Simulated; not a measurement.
# Amorphous In2O3: valence band and core levels, part 4 of 6

How wide do site differences make the core lines of amorphous In2O3? Spin–orbit coupling is left out of the bands throughout.

DFT, LDA, plane-wave PAW, default files, scalar-relativistic.

So far. Step 4 (Dynamics at 1650 K): Beyond half the shortest lattice vector, 3.8 Å, g(r) counts periodic images.

**5. Dynamics at 300 K**

A short run with the thermostat set to 300 K, starting from rest and too brief to equilibrate, lets it settle further; the cutoff and mesh are cut down, since only a plausible structure is wanted.

input.yaml

```yaml
crystal:
  lattice:
    - [7.5607904869, 0.0, 0.0]
    - [0.0, 7.5607904869, 0.0]
    - [0.0, 0.0, 7.5607904869]
  atoms:
    - { symbol: In, position: [0.7157828813, 0.9724337239, 0.4844688173] }
    - { symbol: In, position: [0.3077033999, 0.2200870122, 0.3880161772] }
    - { symbol: In, position: [0.4672119966, 0.8889976848, 0.8343865527] }
    - { symbol: In, position: [0.9406120876, 0.3654289707, 0.352640763] }
    - { symbol: In, position: [0.9989768375, 0.9321835921, 0.1422661299] }
    - { symbol: In, position: [0.3737470227, 0.5321057668, 0.7306665245] }
    - { symbol: In, position: [0.6798248017, 0.6813881958, 0.1661518817] }
    - { symbol: In, position: [0.9696154689, 0.4135180913, 0.9702885785] }
    - { symbol: In, position: [0.2791972626, 0.787675699, 0.4500123435] }
    - { symbol: In, position: [0.7604576962, 0.6070413313, 0.6406190601] }
    - { symbol: In, position: [0.0799647475, 0.106712906, 0.7195383567] }
    - { symbol: In, position: [0.6050851224, 0.23535882, 0.0062444646] }
    - { symbol: O, position: [0.5215594834, 0.6090620467, 0.5093704149] }
    - { symbol: O, position: [0.8482274244, 0.2058095607, 0.563259049] }
    - { symbol: O, position: [0.1591138659, 0.3655687061, 0.1924948666] }
    - { symbol: O, position: [0.4610982184, 1.0458920616, 0.4924397066] }
    - { symbol: O, position: [0.3670633335, 0.1167905268, -0.0456344328] }
    - { symbol: O, position: [0.280700711, 0.8473787101, 0.2044170543] }
    - { symbol: O, position: [0.7531525855, 0.4034901352, 0.82626681] }
    - { symbol: O, position: [0.7295522248, -0.1435284515, 0.7115802616] }
    - { symbol: O, position: [0.8715290948, 0.6136087042, 0.3995224637] }
    - { symbol: O, position: [0.9165647427, 0.6885867916, 0.0430662938] }
    - { symbol: O, position: [0.4618664335, 0.4775949625, -0.0156259824] }
    - { symbol: O, position: [0.4064950949, 0.7448912565, 0.0698210908] }
    - { symbol: O, position: [0.1973468665, 0.3534364951, 0.6164734558] }
    - { symbol: O, position: [0.7054987147, 0.373214092, 0.1979453337] }
    - { symbol: O, position: [0.9686198617, 0.1299762702, -0.0193606879] }
    - { symbol: O, position: [0.2234034868, 0.7852886402, 0.7086739578] }
    - { symbol: O, position: [0.053995214, 0.9947720892, 0.3934525723] }
    - { symbol: O, position: [0.7337418661, 0.9701011475, 0.2215980482] }
kpoints:
  mp_grid: { grid: [1, 1, 1] }
scf:
  occupations: { method: fermi_dirac, width: 0.1 }
  n_extra_bands: 21
hamiltonian:
  xc: lda
  pseudopotentials: { kind: paw }
output:
  forces: true
basis:
  ecutwfc: 320
md:
  timestep: 1.5
  n_steps: 80
  ensemble: nvt_langevin
  temperature: 300
  seed: 0
```

Started as:

```bash
$ dft run input.yaml --threads 8 --pin off --max-ram 40960MiB --backend cuda --events-out ev --progress --plain --runs-dir out
```

Numbers of over 12 decimals in the logs are rounded to 6 here.

Log:

```text
[...]
Crystal: 30 atoms, lattice volume = 432.217 Å³
Basis set: ecut = 320 eV, 5575 PW (Γ)
Bands: 153, of which v1, the nominal top of the filled ones, is band 132 counted from 1 (131 counted from 0)
Symmetry: 1 space group operations
k-points: 1
[...]
SCF iter   1: F=—  HF=-75460.308963 eV  |F-HF|=—  |Δ(HF+E_count)|=         —  Δρ=2.77e-2  dr2=2.39e0  ethr=1.77e-3  ⟨swp⟩=6.0  Hψ=541  notcnv=0
[...]
SCF iter   2: F=—  HF=-75459.672035 eV  |F-HF|=—  |Δ(HF+E_count)|=   6.37e-1  Δρ=7.35e-3  dr2=1.38e-1  ethr=9.04e-4  ⟨swp⟩=3.0  Hψ=311  notcnv=0  defer=6
[...]
SCF iter  13: F=-75459.643164 eV  HF=-75459.643164 eV  |F-HF|=1.85e-9  |Δ(HF+E_count)|=   3.06e-9  Δρ=8.97e-7  dr2=4.95e-9  ethr=1.14e-11  ⟨swp⟩=4.0  Hψ=463  notcnv=0
SCF 1 converged in 13 iterations: F = -75459.643164 eV  dr2 = 4.95e-9
[...]
md step     0: t =     0.00 fs  T =     0.0 K  F+E_penalty+E_count = -75459.64316392 eV  E_kin = 0.000000 eV  (13 SCF iters)
[...]
SCF 2 converged in 7 iterations: F = -75459.699901 eV  dr2 = 1.05e-8
md step     1: t =     1.50 fs  T =    24.3 K  F+E_penalty+E_count = -75459.69990125 eV  E_kin = 0.094139 eV  (7 SCF iters)
[...]
SCF 3 converged in 9 iterations: F = -75459.853493 eV  dr2 = 3.02e-9
[...]
md step     4: t =     6.00 fs  T =   210.7 K  F+E_penalty+E_count = -75460.39723698 eV  E_kin = 0.816903 eV  (9 SCF iters)
[... from here on, the SCF cycles and remarks between the steps are left out ...]
md step     9: t =    13.50 fs  T =   573.2 K  F+E_penalty+E_count = -75461.99925522 eV  E_kin = 2.222891 eV  (7 SCF iters)
md step    14: t =    21.00 fs  T =   647.2 K  F+E_penalty+E_count = -75462.41266874 eV  E_kin = 2.509604 eV  (7 SCF iters)
md step    19: t =    28.50 fs  T =   586.2 K  F+E_penalty+E_count = -75462.09480921 eV  E_kin = 2.273359 eV  (6 SCF iters)
md step    24: t =    36.00 fs  T =   492.2 K  F+E_penalty+E_count = -75461.87672005 eV  E_kin = 1.908811 eV  (7 SCF iters)
md step    29: t =    43.50 fs  T =   494.1 K  F+E_penalty+E_count = -75462.05601911 eV  E_kin = 1.916061 eV  (7 SCF iters)
md step    34: t =    51.00 fs  T =   641.2 K  F+E_penalty+E_count = -75462.69019785 eV  E_kin = 2.486313 eV  (7 SCF iters)
md step    38: t =    57.00 fs  T =   643.9 K  F+E_penalty+E_count = -75462.78783129 eV  E_kin = 2.497076 eV  (7 SCF iters)
md step    39: t =    58.50 fs  T =   624.1 K  F+E_penalty+E_count = -75462.74626951 eV  E_kin = 2.420295 eV  (7 SCF iters)
md step    40: t =    60.00 fs  T =   603.8 K  F+E_penalty+E_count = -75462.69811659 eV  E_kin = 2.341372 eV  (9 SCF iters)
md step    41: t =    61.50 fs  T =   588.2 K  F+E_penalty+E_count = -75462.64820510 eV  E_kin = 2.281065 eV  (6 SCF iters)
md step    42: t =    63.00 fs  T =   566.1 K  F+E_penalty+E_count = -75462.60651240 eV  E_kin = 2.195283 eV  (6 SCF iters)
md step    43: t =    64.50 fs  T =   563.0 K  F+E_penalty+E_count = -75462.58886374 eV  E_kin = 2.183276 eV  (7 SCF iters)
md step    44: t =    66.00 fs  T =   558.5 K  F+E_penalty+E_count = -75462.60950540 eV  E_kin = 2.165742 eV  (7 SCF iters)
md step    45: t =    67.50 fs  T =   548.0 K  F+E_penalty+E_count = -75462.66744720 eV  E_kin = 2.125098 eV  (7 SCF iters)
md step    46: t =    69.00 fs  T =   547.2 K  F+E_penalty+E_count = -75462.74867993 eV  E_kin = 2.121944 eV  (6 SCF iters)
md step    47: t =    70.50 fs  T =   578.1 K  F+E_penalty+E_count = -75462.85068136 eV  E_kin = 2.241867 eV  (7 SCF iters)
md step    48: t =    72.00 fs  T =   585.9 K  F+E_penalty+E_count = -75462.95875548 eV  E_kin = 2.271892 eV  (6 SCF iters)
md step    49: t =    73.50 fs  T =   584.8 K  F+E_penalty+E_count = -75463.05309589 eV  E_kin = 2.267669 eV  (7 SCF iters)
md step    50: t =    75.00 fs  T =   623.4 K  F+E_penalty+E_count = -75463.13092101 eV  E_kin = 2.417471 eV  (9 SCF iters)
md step    51: t =    76.50 fs  T =   639.1 K  F+E_penalty+E_count = -75463.18690616 eV  E_kin = 2.478219 eV  (7 SCF iters)
md step    52: t =    78.00 fs  T =   619.9 K  F+E_penalty+E_count = -75463.21776988 eV  E_kin = 2.403834 eV  (6 SCF iters)
md step    53: t =    79.50 fs  T =   617.1 K  F+E_penalty+E_count = -75463.22719456 eV  E_kin = 2.393061 eV  (7 SCF iters)
md step    54: t =    81.00 fs  T =   605.8 K  F+E_penalty+E_count = -75463.22010192 eV  E_kin = 2.349025 eV  (6 SCF iters)
md step    55: t =    82.50 fs  T =   593.1 K  F+E_penalty+E_count = -75463.20019519 eV  E_kin = 2.300009 eV  (7 SCF iters)
md step    56: t =    84.00 fs  T =   562.6 K  F+E_penalty+E_count = -75463.16568248 eV  E_kin = 2.181770 eV  (6 SCF iters)
md step    57: t =    85.50 fs  T =   530.1 K  F+E_penalty+E_count = -75463.12761282 eV  E_kin = 2.055560 eV  (7 SCF iters)
[...]
SCF iter   1: F=—  HF=-75463.100699 eV  |F-HF|=—  |Δ(HF+E_count)|=         —  Δρ=2.48e-4  dr2=9.26e-5  ethr=2.33e-7  ⟨swp⟩=3.0  Hψ=399  notcnv=0  defer=6
[...]
SCF iter   2: F=—  HF=-75463.100677 eV  |F-HF|=—  |Δ(HF+E_count)|=   2.20e-5  Δρ=1.09e-4  dr2=1.80e-5  ethr=3.51e-8  ⟨swp⟩=3.0  Hψ=308  notcnv=0  defer=6
[...]
SCF iter   6: F=-75463.101668 eV  HF=-75463.101668 eV  |F-HF|=1.24e-8  |Δ(HF+E_count)|=   2.90e-8  Δρ=2.50e-6  dr2=2.38e-8  ethr=1.14e-11  ⟨swp⟩=2.0  Hψ=566  notcnv=0
SCF 59 converged in 6 iterations: F = -75463.101668 eV  dr2 = 2.38e-8
md step    58: t =    87.00 fs  T =   524.3 K  F+E_penalty+E_count = -75463.10166754 eV  E_kin = 2.03320
```

The job ended after 13 s (1 × NVIDIA GB200 with 8 threads of Arm Neoverse V2, shared host; peak memory 1 GiB; 24 s of CPU time).

Rows from the run:

```
time (fs)  T (K)  potential (meV/atom)
      0.0      0                   0.0
      7.5    287                 -36.4
     16.5    675                 -89.9
     24.0    650                 -88.3
     31.5    542                 -78.7
     40.5    463                 -75.4
     48.0    568                 -93.3
     55.5    665                -105.7
     64.5    563                 -98.2
     72.0    586                -110.5
     79.5    617                -119.5
     88.5    508                -114.9
     96.0    434                -117.3
    103.5    452                -127.2
    112.5    465                -137.9
    120.0    400                -137.1
```

Mean square displacement at the end: In 0.065 Å², O 0.18 Å².

Positions (Å) and forces (eV/Å) at 120.0 fs:

```xyz
30
Lattice="7.561 0.000 0.000 0.000 7.561 0.000 0.000 0.000 7.561" Properties=species:S:1:pos:R:3:forces:R:3 pbc="T T T"
In    5.568    7.457    3.492    1.324   -0.722   -0.317
In    2.341    1.550    2.733   -0.354    0.140   -0.212
In    3.515    6.774    6.336    0.446    0.730   -0.701
In    7.070    2.924    3.009    0.847    1.244   -0.529
In    7.585    7.034    0.944    0.219   -0.182   -0.075
In    2.588    3.744    5.499   -0.599    0.247    0.645
In    5.152    4.960    1.153    0.922    0.028   -0.055
In    7.611    3.205    7.448    0.082    0.670    1.364
In    2.352    6.091    3.367   -0.216   -0.649    1.619
In    5.574    4.524    4.901   -0.367   -0.604    0.694
In    0.619    0.817    5.300   -0.870   -0.523   -0.105
In    4.499    2.033   -0.107    2.832    1.635    0.918
O     3.633    4.412    3.868    0.221    0.230   -0.648
O     6.422    1.571    4.269   -0.635   -1.555    0.244
O     1.090    2.851    1.685    0.700   -0.052    0.068
O     3.605    7.787    3.772   -1.781    0.283   -0.322
O     3.041    1.247   -1.058   -1.060   -0.914   -0.986
O     2.241    6.924    1.464    0.552   -0.297   -0.883
O     6.091    3.003    6.168   -0.572    0.117   -0.309
O     5.347   -1.133    5.401   -0.345    1.295    0.057
O     6.444    5.016    3.075   -0.283   -0.697   -0.074
O     7.084    5.285    0.028   -0.195   -1.190    0.486
O     3.856    4.020   -0.464    0.208    0.194    0.127
O     3.179    6.085    0.673   -1.101   -0.053    1.128
O     1.312    2.588    4.391    0.519   -0.329    0.200
O     5.752    2.811    1.440   -1.158    0.343   -1.413
O     7.862    1.118   -0.272   -0.047   -0.544   -0.647
O     1.898    5.787    5.567   -0.249    0.225   -1.158
O     0.550    7.369    3.300    1.054    0.274   -0.031
O     5.538    7.072    1.357   -0.092    0.657    0.915
```

From the last frames. Pair distribution g(r) against r; read off at these points:

```csv
r (Å),O–O,O–In,In–In
0.03,0,0,0
0.17,0,0,0
0.30,0,0,0
0.43,0,0,0
0.63,0,0,0
0.76,0,0,0
0.89,0,0,0
1.03,0,0,0
1.16,0,0,0
1.29,0,0,0
1.42,0.793,0,0
1.55,0,0,0
1.75,0,0,0
1.89,0,0.762,0
2.02,0,4.36,0
2.15,0,5.01,0
2.28,0,2.19,0
2.41,0.275,0.671,0
2.55,0.618,0.927,0
2.75,1.28,1.12,0
2.81,2.38,0.266,0
2.88,1.40,0.618,0.872
3.01,1.90,0.0332,0
3.08,2.59,0.318,0.763
3.14,1.75,0.944,1.37
3.27,0.823,0.589,5.30
3.34,2.12,0.943,2.51
3.41,1.38,0.233,2.10
3.54,0.897,0.264,2.59
3.67,1.84,0.536,0.469
3.74,1.00,0.947,1.16
3.87,0.509,1.83,1.08
4.00,1.33,0.563,0.225
4.13,0.821,1.13,1.21
4.27,1.63,0.628,0.892
4.40,0.145,0.762,0.140
4.53,0.586,1.17,0.703
4.66,0.443,0.581,1.24
4.86,1.15,1.04,1.30
4.99,0.531,1.30,0.326
5.13,1.19,1.11,0.481
5.26,0.682,1.07,1.47
```

Beyond half the shortest lattice vector, 3.8 Å, g(r) counts periodic images.

This step gave:

| Item | Value |
| --- | --- |
| free energy | -75463.7559 eV |
| energy at zero smearing | -75463.7556 eV |
| smearing term TS | 6.15e-4 eV |
| Fermi energy | 8.653 eV |
| gap by band count | 1.759 eV |

(Continued in part 5 of 6.)

[Logs are printed without paths, hosts, clocks, repeated set-up lines and the standing remarks that a program may print on its own settings, such as how far it seeks lower states.]

[Hosts, paths, dates, database ids (printed as entryN), source tags and the programs' standing remarks are cut or masked in the printed files.]

[Maps of the electrostatic potential energy from the program leave out the sawtooth potential of an applied field or a dipole correction, so their vacuum need not be flat; work functions include it.]
